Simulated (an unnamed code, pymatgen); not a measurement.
# ZnPb: how the pattern answers strain component xz (engineering shear)

Space group P4/mmm (no. 123), a = 3.5310 Å, c = 3.9481 Å.

```
site  atom    x    y    z
  1d    Pb  1/2  1/2  1/2
  1a    Zn    0    0    0
```

A made-up structure: cell and coordinates come from a PBE relaxation of a made-up starting structure.

The pattern is calculated, not measured: kinematic powder X-ray diffraction, neutral independent atoms without anomalous dispersion, Lorentz-polarisation factor of an unpolarised beam without monochromator (pymatgen; no thermal factor).

Radiation: Cu Kα (mean) X-rays, λ = 1.54184 Å; lines of intensity 2 or more. The frame has x along a, y in the ab plane and z along c*. The series: strain component xz (engineering shear), fractional coordinates held.

Lines within 0.002° are merged and each list is scaled to its strongest, cut at its first lines and, in the strained lists, at 1. Unstrained pattern:

```
2θ (°)   d (Å)      I  hkl
22.520  3.9481   15.7  001
25.222  3.5310   24.1  100
34.064  2.6319  100.0  101
35.970  2.4968   43.3  110
42.855  2.1102   12.7  111
45.974  1.9741   10.9  002
51.782  1.7655   15.4  200
53.155  1.7231    7.0  102
57.153  1.6117    5.7  201
58.445  1.5791    5.4  210
59.714  1.5485   20.0  112
63.445  1.4662   33.4  211
71.721  1.3160   11.7  202
76.272  1.2484    5.0  220
77.387  1.2332    9.5  103
77.391  1.2331    5.1  212
80.732  1.1903    2.3  221
82.933  1.1642    2.2  113
86.232  1.1279    7.4  301
87.327  1.1166    7.2  310
91.697  1.0745    3.8  311
93.882  1.0551    6.4  222
```

Strain -0.01: cell a = 3.5310 Å, b = 3.5310 Å, c = 3.9482 Å, α = 90.00°, β = 90.57°, γ = 90.00°; space group P2/m.

| 2θ (°) | I | hkl |
| --- | --- | --- |
| 22.521 | 31.5 | 001 |
| 25.222 | 48.3 | 010, 100 |
| 33.891 | 50.7 | 1 0 -1 |
| 34.065 | 100.0 | 011 |
| 34.240 | 49.3 | 101 |
| 35.970 | 86.5 | 110 |
| 42.713 | 12.8 | 1 1 -1 |
| 43.000 | 12.6 | 111 |
| 45.976 | 21.8 | 002 |
| 51.782 | 15.4 | 020 |
| 51.784 | 15.4 | 200 |
| 52.913 | 3.5 | 1 0 -2 |
| 53.157 | 7.0 | 012 |
| 53.401 | 3.5 | 102 |
| 56.922 | 2.9 | 2 0 -1 |
| 57.153 | 5.7 | 021 |
| 57.387 | 2.8 | 201 |
| 58.445 | 5.4 | 120 |
| 58.447 | 5.4 | 210 |
| 59.490 | 20.3 | 1 1 -2 |
| 59.942 | 19.8 | 112 |
| 63.228 | 16.9 | 2 1 -1 |
| 63.336 | 16.8 | 1 2 -1 |
| 63.555 | 16.6 | 121 |
| 63.665 | 16.5 | 211 |
| 71.312 | 5.9 | 2 0 -2 |

Strain -0.03: cell a = 3.5314 Å, b = 3.5310 Å, c = 3.9486 Å, α = 90.00°, β = 91.72°, γ = 90.00°; space group P2/m.

```csv
2θ (°),I,hkl
22.528,31.4,001
25.222,24.2,010
25.231,24.1,100
33.549,52.1,1 0 -1
34.070,100.0,011
34.596,48.0,101
35.976,86.5,110
42.432,13.0,1 1 -1
43.294,12.3,111
45.991,21.8,002
51.782,15.4,020
51.801,15.4,200
52.439,3.6,1 0 -2
53.170,7.0,012
53.904,3.4,102
56.473,3.0,2 0 -1
57.156,5.7,021
57.869,2.8,201
58.449,5.4,120
58.462,5.3,210
59.051,20.7,1 1 -2
60.409,19.4,112
62.807,17.2,2 1 -1
63.124,17.0,1 2 -1
63.779,16.4,121
64.118,16.2,211
```

At strain -0.03, 101 at 34.064° splits into 33.549° (1 0 -1), 34.070° (011) and 34.596° (101); 110 at 35.970° hardly moves; 211 at 63.445° splits into 62.807° (2 1 -1), 63.124° (1 2 -1), 63.779° (121) and 64.118° (211); 100 at 25.222° hardly moves. The symmetry falls from P4/mmm to P2/m. A line shifts by Δ(2θ) = −2 tan θ Δd/d, more at high angle for equal Δd/d.

Wall times in the study that this comes from, which may hold more runs than are used here (ZnPb), all on 4 threads of Intel Xeon Platinum 8488C (Sapphire Rapids), shared host:

| program | run | level | atoms | k-mesh | cutoff | runs | wall time |
| --- | --- | --- | --- | --- | --- | --- | --- |
| pymatgen | X-ray powder pattern | – | – | – | – | 3 | 1.4 to 1.6 s each |
| unnamed code | cell relaxation | PBE | 2 | 8×8×6 | 420 eV | 1 | 5.8 s |

[Logs are printed without paths, hosts, clocks, repeated set-up lines and the standing remarks that a program may print on its own settings, such as how far it seeks lower states.]

[A formula made up here can match a known compound.]
